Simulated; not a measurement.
# NaCl (001) on Ag(100): work function and capacitance, part 2 of 5

Aim: how a film of NaCl (001) changes the work function of Ag(100), and how thick it looks to a field.

Plane-wave DFT, PBE-D3(BJ), built-in PAW.

So far, work function, upper face (eV): step 2 (the bare metal) 4.30.

## Step 3: Film on the metal, relaxed, 10 atoms, units 1

System of this step: 1 unit of NaCl (001) on Ag(100). The cell holds 10 atoms: 8 Ag, 1 Na and 1 Cl. Its edges and angles: a = 3.988 Å, b = 3.988 Å, c = 26.854 Å, α = 90.0°, β = 90.0°, γ = 90.0°. Regions: metal, 8 atoms (8 Ag); film, 2 atoms (1 Na and 1 Cl). Vacuum lies along c.

The structure is relaxed first, because levels and dipoles at a surface follow the positions of the outer atoms.

Input file input.yaml:

```yaml
crystal:
  lattice:
    - [3.98808225, 0.0, 0.0]
    - [0.0, 3.98808225, 0.0]
    - [0.0, 0.0, 26.8536094764]
  atoms:
    - { symbol: Ag, position: [0.0, 0.5, 0.3351504761] }
    - { symbol: Ag, position: [0.5, 0.0, 0.3351504761] }
    - { symbol: Ag, position: [0.0, 0.0, 0.4128570935] }
    - { symbol: Ag, position: [0.5, 0.5, 0.4128570935] }
    - { symbol: Ag, position: [0.0, 0.5, 0.490563711] }
    - { symbol: Ag, position: [0.5, 0.0, 0.490563711] }
    - { symbol: Ag, position: [0.0, 0.0, 0.5682703284] }
    - { symbol: Ag, position: [0.5, 0.5, 0.5682703284] }
    - { symbol: Na, position: [0.5, 0.5, 0.6648495239] }
    - { symbol: Cl, position: [0.0, 0.0, 0.6648495239] }
kpoints:
  mp_grid: { grid: [8, 8, 1] }
hamiltonian:
  xc: pbe
  dispersion: d3bj
scf:
  occupations: { method: fermi_dirac, width: 0.1 }
  convergence: { dr2_threshold: 1.0e-09 }
efield:
  axis: 3
  dipole_correction: true
  ramp_position: 0.97
  ramp_width: 0.06
relax:
  f_tol: 0.01
  max_steps: 90
  constraints: [{ sites: [0, 1, 2, 3] }]
output:
  write_potential: true
  write_density: true
  volumetric_format: npy
```

Launch:

```
> dft run input.yaml --threads 4 --pin off --max-ram 12288MiB --backend cpu --events-out ev --progress --plain --runs-dir out
```

Numbers of over 12 decimals in the logs are rounded to 6 here.

Log:

```text
[...]
Crystal: 10 atoms, lattice volume = 427.101 Å³
Basis set: ecut = 420 eV, 8361 PW (Γ), exchange–correlation on 54×54×360 points (8 copies of the dense FFT grid, shifted against one another)
Bands: 101, of which v1, the nominal top of the filled ones, is band 84 counted from 1 (83 counted from 0)
Symmetry: 8 space group operations
[...]
k-points: 15 of 64
[...]
SCF iter   1: F=—  HF=-63295.735155 eV  |F-HF|=—  |Δ(HF+E_count)|=         —  Δρ=1.72e-3  dr2=2.24e-1  ethr=1.77e-3  p=0.127 e·Å  D=5.38e-2 V/Å  ΔV_dip=-1.44 eV  dr2_dipole=8.43e-2  V_vac-E_F(+/−)=2.75/4.19 eV  ⟨swp⟩=7.2  Hψ=6194  notcnv=0  defer=34
[...]
SCF iter  10: F=-63295.732130 eV  HF=-63295.732130 eV  |F-HF|=2.52e-9  |Δ(HF+E_count)|=   1.16e-8  Δρ=2.91e-7  dr2=4.03e-10  ethr=1.00e-12  p=0.137 e·Å  D=5.83e-2 V/Å  ΔV_dip=-1.56 eV  dr2_dipole=1.25e-11  V_vac-E_F(+/−)=2.71/4.27 eV  ⟨swp⟩=8.0  Hψ=8309  notcnv=0
SCF 1 converged in 10 iterations: F = -63295.732130 eV  dr2 = 4.03e-10
[...]
relax step   1: F+E_penalty+E_count = -63295.73212951 eV  Δ(F+E_penalty+E_count) = +0.000e0 eV  max|allowed force component| = 1.131e0 eV/Å  Δτ_max = 0.0000 Å  (10 SCF iters, accepted)
[...]
SCF iter  10: F=-63295.931021 eV  HF=-63295.931021 eV  |F-HF|=1.87e-9  |Δ(HF+E_count)|=   5.49e-9  Δρ=2.71e-7  dr2=5.83e-10  ethr=1.00e-12  p=0.076 e·Å  D=3.22e-2 V/Å  ΔV_dip=-0.86 eV  dr2_dipole=2.02e-11  V_vac-E_F(+/−)=3.39/4.26 eV  ⟨swp⟩=8.1  Hψ=8689  notcnv=0
SCF 2 converged in 10 iterations: F = -63295.931021 eV  dr2 = 5.83e-10
[...]
relax step   2: F+E_penalty+E_count = -63295.93102081 eV  Δ(F+E_penalty+E_count) = -1.989e-1 eV  max|allowed force component| = 3.202e-1 eV/Å  Δτ_max = 0.1947 Å  (10 SCF iters, accepted)
SCF iter   1: F=—  HF=-63296.001439 eV  |F-HF|=—  |Δ(HF+E_count)|=         —  Δρ=2.47e-3  dr2=6.10e-2  ethr=1.10e-3  p=0.076 e·Å  D=3.22e-2 V/Å  ΔV_dip=-0.86 eV  dr2_dipole=2.50e-4  V_vac-E_F(+/−)=3.39/4.25 eV  ⟨swp⟩=4.5  Hψ=3612  notcnv=0  defer=116
[...]
SCF iter  10: F=-63295.991899 eV  HF=-63295.991899 eV  |F-HF|=2.59e-9  |Δ(HF+E_count)|=   5.92e-9  Δρ=3.72e-7  dr2=7.24e-10  ethr=1.00e-12  p=0.070 e·Å  D=2.97e-2 V/Å  ΔV_dip=-0.80 eV  dr2_dipole=8.03e-12  V_vac-E_F(+/−)=3.47/4.27 eV  ⟨swp⟩=6.1  Hψ=8908  notcnv=0
SCF 3 converged in 10 iterations: F = -63295.991899 eV  dr2 = 7.24e-10
relax step   3: F+E_penalty+E_count = -63295.99189899 eV  Δ(F+E_penalty+E_count) = -6.088e-2 eV  max|allowed force component| = 1.057e-1 eV/Å  Δτ_max = 0.1929 Å  (10 SCF iters, accepted)
[...]
relax step   4: F+E_penalty+E_count = -63296.00426387 eV  Δ(F+E_penalty+E_count) = -1.236e-2 eV  max|allowed force component| = 7.815e-2 eV/Å  Δτ_max = 0.1385 Å  (10 SCF iters, accepted)
[...]
relax step   5: F+E_penalty+E_count = -63296.00568817 eV  Δ(F+E_penalty+E_count) = -1.424e-3 eV  max|allowed force component| = 1.125e-2 eV/Å  Δτ_max = 0.0377 Å  (9 SCF iters, accepted)
SCF iter   1: F=—  HF=-63296.005341 eV  |F-HF|=—  |Δ(HF+E_count)|=         —  Δρ=8.52e-5  dr2=1.49e-4  ethr=5.04e-7  p=0.065 e·Å  D=2.77e-2 V/Å  ΔV_dip=-0.74 eV  dr2_dipole=5.48e-5  V_vac-E_F(+/−)=3.53/4.28 eV  ⟨swp⟩=2.5  Hψ=2710  notcnv=0  defer=108
[...]
SCF iter   7: F=-63296.005735 eV  HF=-63296.005735 eV  |F-HF|=2.34e-9  |Δ(HF+E_count)|=   4.36e-9  Δρ=3.08e-7  dr2=5.03e-10  ethr=1.00e-12  p=0.063 e·Å  D=2.67e-2 V/Å  ΔV_dip=-0.72 eV  dr2_dipole=6.18e-11  V_vac-E_F(+/−)=3.56/4.28 eV  ⟨swp⟩=8.0  Hψ=8543  notcnv=0
SCF 6 converged in 7 iterations: F = -63296.005735 eV  dr2 = 5.03e-10
relax step   6: F+E_penalty+E_count = -63296.00573474 eV  Δ(F+E_penalty+E_count) = -4.657e-5 eV  max|allowed force component| = 2.807e-3 eV/Å  Δτ_max = 0.0067 Å  (7 SCF iters, accepted)
NSCF: frozen V_eff on 15 k-points
[...]
SCF converged after 7 iterations
Free energy (F): -63296.005735 eV
[...]
Internal energy: -63295.901835 eV  (E = F + TS)
E sigma→0 (E₀):  -63295.953785 eV
Entropy (-TS):   -0.103900 eV (-10.390 meV/atom)
Fermi energy:    3.781039 eV
Dipole field:    D = 0.026684 V/Å  (p = 0.062983 e·Å, saw-weighted, corrected)
Work function:   Φ+ = 3.5601 eV   Φ− = 4.2767 eV
[...]
--- Forces (eV/Å), atoms counted from 1 ---
  atom   1  Ag    -0.00000000     0.00000000    -0.04942300
  atom   2  Ag     0.00000000     0.00000000    -0.04942300
  atom   3  Ag    -0.00000000     0.00000000     0.07384079
  atom   4  Ag    -0.00000000     0.00000000     0.02623783
  atom   5  Ag    -0.00000000     0.00000000     0.00033161
  atom   6  Ag     0.00000000     0.00000000     0.00033161
  atom   7  Ag     0.00000000     0.00000000    -0.00011194
  atom   8  Ag     0.00000000     0.00000000    -0.00280726
  atom   9  Na     0.00000000     0.00000000     0.00013583
  atom  10  Cl     0.00000000     0.00000000     0.00089063
  max |Σ_I F_I| component: 3.11e-6 eV/Å
--- Band table (eV; the first three rows and the last of 15) ---
  k-point 0: bands = [... 80 lower, 1.1850, 1.2728, 1.3779, 3.4677, 4.7463, 6.4001, 6.4001, 6.4968, ... 13 higher]
  k-point 1: bands = [... 80 lower, 1.1183, 1.2033, 1.5307, 3.7010, 5.0852, 5.3475, 6.6276, 6.8095, ... 13 higher]
  k-point 2: bands = [... 80 lower, 0.8775, 0.9149, 2.0990, 3.5305, 4.2947, 5.0581, 5.9342, 6.8277, ... 13 higher]
  k-point 14: bands = [... 80 lower, 3.2998, 3.4355, 3.4355, 3.5240, 3.8730, 3.8730, 3.9446, 3.9503, ... 13 higher]
--- Relaxed structure (6 steps of the walk, 6 accepted, 0 SCFs on fresh bases) ---
  F+E_penalty+E_count = -63296.00573474 eV   max|allowed force component| = 2.807e-3 eV/Å
  atoms:
    - { symbol: Ag, position: [0.0, 0.5, 0.3351504761] }
    - { symbol: Ag, position: [0.5, 0.0, 0.3351504761] }
    - { symbol: Ag, position: [0.0, 0.0, 0.412857] }
    - { symbol: Ag, position: [0.5, 0.5, 0.412857] }
    - { symbol: Ag, position: [0, 0.5, 0.491641] }
    - { symbol: Ag, position: [0.5, 0.0, 0.491641] }
    - { symbol: Ag, position: [0, 0.0, 0.573696] }
    - { symbol: Ag, position: [0.5, 0.5, 0.566484] }
    - { symbol: Na, position: [0.5, 0.5, 0.679132] }
    - { symbol: Cl, position: [0, 0.0, 0.683478] }
```

It took 1.7 min on 4 threads of Arm Neoverse V1, shared host; peak memory 1.3 GiB; 6.7 min of CPU time.

Relaxation path:

```tsv
step	energy less that of the first step (eV)	largest force component (eV/Å)
1	0.0000	1.1312
2	-0.1989	0.3202
3	-0.2598	0.1057
4	-0.2721	0.0781
5	-0.2736	0.0113
6	-0.2736	0.0028
```

Forces are held to the 8 operations that the run works with; a distortion that breaks them can't arise in this run.

The atoms that moved most (Å):

```tsv
atom	dx	dy	dz	length
Cl10	0.000	0.000	0.500	0.500
Na9	0.000	0.000	0.384	0.384
Ag7	0.000	0.000	0.146	0.146
Ag8	0.000	0.000	-0.048	0.048
Ag5	0.000	0.000	0.029	0.029
Ag6	0.000	0.000	0.029	0.029
```

Numbers from this step:

```yaml
energy_at_zero_smearing: -63295.9538 eV
work_function_upper_face: 3.560 eV
work_function_lower_face: 4.277 eV
dipole_along_the_normal: 0.06298 e·Å
step_between_the_vacuum_levels: -0.7165 eV
```

Running mean over 2.087 and then 2.82 Å of the planar mean; the ramp of the sawtooth is left out. Electron's electrostatic potential energy less the Fermi level against z:

```tsv
z (Å)	electron's electrostatic potential energy less the Fermi level (eV)
3.5	4.28
4.0	4.27
4.5	4.27
5.0	4.26
5.5	4.20
6.0	4.00
6.5	3.38
7.0	2.16
7.5	0.483
8.0	-1.34
8.5	-3.13
9.0	-4.70
9.5	-5.77
10.0	-6.24
10.5	-6.34
11.0	-6.34
11.5	-6.33
12.0	-6.33
12.5	-6.32
13.0	-6.30
13.5	-6.29
14.0	-6.26
14.5	-6.08
15.0	-5.46
15.5	-4.42
16.0	-3.43
16.5	-2.80
17.0	-2.41
17.5	-2.21
18.0	-2.13
18.5	-1.86
19.0	-1.09
19.5	0.0891
20.0	1.38
20.5	2.54
21.0	3.24
21.5	3.49
22.0	3.54
22.5	3.56
23.0	3.56
23.5	3.56
```

The relaxation took 6 steps and lowered the energy by 0.27 eV; the largest force on the free atoms ends at 0.0028 eV/Å.

The work function is now 3.56 eV, -0.74 eV from the bare metal.

## Step 4: Atoms held, 10 atoms, units 1, field 0.1 V/Å

A sawtooth potential applies the field, turning back in the middle of the vacuum. With the dipole correction the typed value is the field outside the slab. The induced dipole is small, so the SCF threshold is tight.

Input file input.yaml:

```yaml
crystal:
  lattice:
    - [3.98808225, 0.0, 0.0]
    - [0.0, 3.98808225, 0.0]
    - [0.0, 0.0, 26.8536094764]
  atoms:
    - { symbol: Ag, position: [0.0, 0.5, 0.3351504761] }
    - { symbol: Ag, position: [0.5, 0.0, 0.3351504761] }
    - { symbol: Ag, position: [0.0, 0.0, 0.4128570935] }
    - { symbol: Ag, position: [0.5, 0.5, 0.4128570935] }
    - { symbol: Ag, position: [0.0, 0.5, 0.4916407489] }
    - { symbol: Ag, position: [0.5, 0.0, 0.4916407489] }
    - { symbol: Ag, position: [0.0, 0.0, 0.5736963742] }
    - { symbol: Ag, position: [0.5, 0.5, 0.5664837649] }
    - { symbol: Na, position: [0.5, 0.5, 0.6791322249] }
    - { symbol: Cl, position: [0.0, 0.0, 0.6834775669] }
kpoints:
  mp_grid: { grid: [8, 8, 1] }
hamiltonian:
  xc: pbe
  dispersion: d3bj
scf:
  occupations: { method: fermi_dirac, width: 0.1 }
  convergence: { dr2_threshold: 1.0e-10 }
efield:
  axis: 3
  dipole_correction: true
  ramp_position: 0.97
  ramp_width: 0.06
  amplitude: 0.1
output:
  write_potential: true
  write_density: true
  volumetric_format: npy
```

Log:

```text
[...]
Crystal: 10 atoms, lattice volume = 427.101 Å³
Basis set: ecut = 420 eV, 8361 PW (Γ)
Bands: 101, of which v1, the nominal top of the filled ones, is band 84 counted from 1 (83 counted from 0)
Symmetry: 8 space group operations
[...]
k-points: 15 of 64
[...]
SCF iter   1: F=—  HF=-63298.156315 eV  |F-HF|=—  |Δ(HF+E_count)|=         —  Δρ=3.82e-2  dr2=8.06e0  ethr=3.10e-3  p=0.106 e·Å  D=4.50e-2 V/Å  ΔV_dip=-1.21 eV  dr2_dipole=2.59e-1  V_vac-E_F(+/−)=5.18/3.93 eV  ⟨swp⟩=7.1  Hψ=6233  notcnv=0  defer=39
[...]
SCF iter  13: F=-63296.016996 eV  HF=-63296.016996 eV  |F-HF|=2.98e-10  |Δ(HF+E_count)|=  4.15e-10  Δρ=9.13e-8  dr2=4.71e-11  ethr=1.00e-12  p=0.163 e·Å  D=6.93e-2 V/Å  ΔV_dip=-1.86 eV  dr2_dipole=2.13e-12  V_vac-E_F(+/−)=4.22/3.62 eV  ⟨swp⟩=13.9  Hψ=5667  notcnv=0
SCF 1 converged in 13 iterations: F = -63296.016996 eV  dr2 = 4.71e-11
[...]
WARN: The output density's exchange-correlation potential varies sharply where the density is thin. Do not read a vacuum level from v_tot or v_xc, or from such a field of the output density. On a cell that repeats whose density bears no net charge and no dipole along the vacuum's axis use v_es (v_loc + v_h of the components); under efield.dipole_correction with no amplitude use v_es + v_field, which holds any externa [...]
SCF converged after 13 iterations
Free energy (F): -63296.016996 eV
[...]
Internal energy: -63295.913046 eV  (E = F + TS)
E sigma→0 (E₀):  -63295.965021 eV
Entropy (-TS):   -0.103950 eV (-10.395 meV/atom)
Fermi energy:    3.757458 eV
Dipole field:    D = 0.069252 V/Å  (p = 0.163457 e·Å, saw-weighted, corrected)
Work function:   not extracted (applied field tilts the vacuum); planar V_es + V_field profile in the machine report
[...]
--- Band table (eV; the first three rows and the last of 15) ---
  k-point 0: bands = [... 80 lower, 1.1724, 1.2511, 1.3527, 3.4437, 4.7286, 6.3767, 6.3767, 6.6390, ... 13 higher]
  k-point 1: bands = [... 80 lower, 1.0966, 1.1782, 1.5144, 3.6765, 5.0658, 5.3243, 6.7658, 6.7861, ... 13 higher]
  k-point 2: bands = [... 80 lower, 0.8541, 0.9001, 2.0795, 3.5071, 4.2689, 5.0347, 5.9116, 6.8677, ... 13 higher]
  k-point 14: bands = [... 80 lower, 3.2769, 3.4112, 3.4112, 3.5013, 3.8537, 3.8537, 3.9170, 3.9227, ... 13 higher]
```

The job ended after 29 s (4 threads; peak memory 1.5 GiB).

Reading the cycles: dr2 is the Hartree energy of the density residual (eV), the measure of convergence; HF is the Harris–Foulkes estimate of the energy, which meets the free energy F at convergence.

This step gave:

```
energy at zero smearing : -63295.9650 eV
dipole along the normal : 0.1635 e·Å
```

The dipole is 0.163 e·Å.

## Step 5: Single point, 10 atoms, units 1, field -0.1 V/Å

input.yaml: that of step 4 with these lines changed.

```diff
@@ -29,3 +29,3 @@
   ramp_width: 0.06
-  amplitude: 0.1
+  amplitude: -0.1
 output:
```

Log:

```text
[...]
Crystal: 10 atoms, lattice volume = 427.101 Å³
Basis set: ecut = 420 eV, 8361 PW (Γ)
Bands: 101, of which v1, the nominal top of the filled ones, is band 84 counted from 1 (83 counted from 0)
Symmetry: 8 space group operations
[...]
k-points: 15 of 64
[...]
SCF iter   1: F=—  HF=-63298.129334 eV  |F-HF|=—  |Δ(HF+E_count)|=         —  Δρ=3.80e-2  dr2=7.99e0  ethr=3.10e-3  p=-0.106 e·Å  D=-4.49e-2 V/Å  ΔV_dip=1.21 eV  dr2_dipole=2.41e-1  V_vac-E_F(+/−)=3.97/5.23 eV  ⟨swp⟩=7.1  Hψ=6279  notcnv=0  defer=39
[...]
SCF iter  13: F=-63296.004398 eV  HF=-63296.004398 eV  |F-HF|=1.89e-10  |Δ(HF+E_count)|=  2.84e-10  Δρ=1.13e-7  dr2=5.59e-11  ethr=1.00e-12  p=-0.037 e·Å  D=-1.59e-2 V/Å  ΔV_dip=0.43 eV  dr2_dipole=2.96e-12  V_vac-E_F(+/−)=2.84/4.88 eV  ⟨swp⟩=13.8  Hψ=5679  notcnv=0
SCF 1 converged in 13 iterations: F = -63296.004398 eV  dr2 = 5.59e-11
[...]
SCF converged after 13 iterations
Free energy (F): -63296.004398 eV
[...]
Internal energy: -63295.900561 eV  (E = F + TS)
E sigma→0 (E₀):  -63295.952479 eV
Entropy (-TS):   -0.103837 eV (-10.384 meV/atom)
Fermi energy:    3.802966 eV
Dipole field:    D = -0.015877 V/Å  (p = -0.037474 e·Å, saw-weighted, corrected)
Work function:   not extracted (applied field tilts the vacuum); planar V_es + V_field profile in the machine report
[...]
--- Band table (eV; the first three rows and the last of 15) ---
  k-point 0: bands = [... 80 lower, 1.1966, 1.2928, 1.4017, 3.4893, 4.7614, 6.3288, 6.4220, 6.4220, ... 13 higher]
  k-point 1: bands = [... 80 lower, 1.1385, 1.2269, 1.5458, 3.7231, 5.1013, 5.3690, 6.4601, 6.8314, ... 13 higher]
  k-point 2: bands = [... 80 lower, 0.8993, 0.9287, 2.1171, 3.5523, 4.3185, 5.0798, 5.9512, 6.7397, ... 13 higher]
  k-point 14: bands = [... 80 lower, 3.3212, 3.4582, 3.4582, 3.5452, 3.8908, 3.8908, 3.9707, 3.9764, ... 13 higher]
```

The job ended after 29 s (4 threads; peak memory 1.5 GiB).

Numbers from this step:

| Quantity | Value |
| --- | --- |
| energy at zero smearing | -63295.9525 eV |
| dipole along the normal | -0.03747 e·Å |

The dipole is -0.0375 e·Å.

## Step 6: Response with the atoms held, 10 atoms, units 1

This step: plane-wave DFT, PBE-D3(BJ), built-in PAW; a film on a metal in a field, atoms held.

The two fields give this film's response with the atoms held: the electronic part.

This step gave:

* equivalent conductor thickness p/(ε₀AE): 11.43 Å
* distance between the outer atoms: 9.354 Å
* vacuum-equivalent thickness: -0.4630 Å
* film thickness: 2.948 Å

Local field over the applied field, running mean. From the potentials at -0.1 and 0.1 V/Å; running mean over 2.087 and then 2.82 Å. Local field over applied field against z:

```tsv
z (Å)	local field over applied field
4.5	0.988
5.0	0.971
5.5	0.936
6.0	0.871
6.5	0.768
7.0	0.633
7.5	0.477
8.0	0.322
8.5	0.188
9.0	0.0903
9.5	0.0318
10.0	0.00574
10.5	8.3e-4
11.0	0.00280
11.5	0.00448
12.0	0.00514
12.5	0.00491
13.0	0.00413
13.5	0.00289
14.0	0.00366
14.5	0.0140
15.0	0.0390
15.5	0.0769
16.0	0.122
16.5	0.167
17.0	0.206
17.5	0.243
18.0	0.290
18.5	0.358
19.0	0.452
19.5	0.568
20.0	0.693
20.5	0.806
21.0	0.892
21.5	0.948
22.0	0.978
22.5	0.991
```

Electrons, planar mean, per unit field. The induced electron density by z:

```tsv
z (Å)	induced electron density (e/Å³ per V/Å)
4.5	3.0e-5
5.0	7.6e-5
5.5	1.8e-4
6.0	4.3e-4
6.5	9.5e-4
7.0	0.00194
7.5	0.00332
8.0	0.00366
8.5	6.9e-4
9.0	4.3e-5
9.5	-3.2e-4
10.0	-2.7e-4
10.5	1.6e-4
11.0	1.2e-4
11.5	-5.4e-5
12.0	2.5e-5
12.5	-7.2e-5
13.0	-3.5e-5
13.5	-6.0e-5
14.0	9.7e-5
14.5	2.6e-4
15.0	1.3e-4
15.5	-3.1e-4
16.0	-0.00181
16.5	-0.00196
17.0	7.4e-5
17.5	0.00145
18.0	4.1e-4
18.5	-4.2e-4
19.0	-0.00263
19.5	-0.00307
20.0	-0.00177
20.5	-8.0e-4
21.0	-3.3e-4
21.5	-1.3e-4
22.0	-5.0e-5
22.5	-1.9e-5
```

By hand: between -0.1 and 0.1 V/Å the dipole changes by 0.2009 e·Å, a slope of 1.005 e·Å²/V. A perfect conductor of thickness t has p = ε₀AEt, so t = 180.95 × 1.005 / 15.905 = 11.43 Å (e/ε₀ = 180.95 V·Å, A in Å²).

From the metal's top layer to the film's top atom it is 2.9 Å, gap included. Seen from far outside, the potential is that of a bare conductor whose surface lies 0.46 Å over the top atom: the vacuum-equivalent thickness, -0.46 Å.

[end of part 2 of 5]

[Logs are printed without paths, hosts, clocks, repeated set-up lines and the standing remarks that a program may print on its own settings, such as how far it seeks lower states.]

[Hosts, paths, dates, database ids (printed as entryN), source tags and the programs' standing remarks are cut or masked in the printed files.]

[Maps of the electrostatic potential energy from the program leave out the sawtooth potential of an applied field or a dipole correction, so their vacuum need not be flat; planar profiles and work functions include it.]
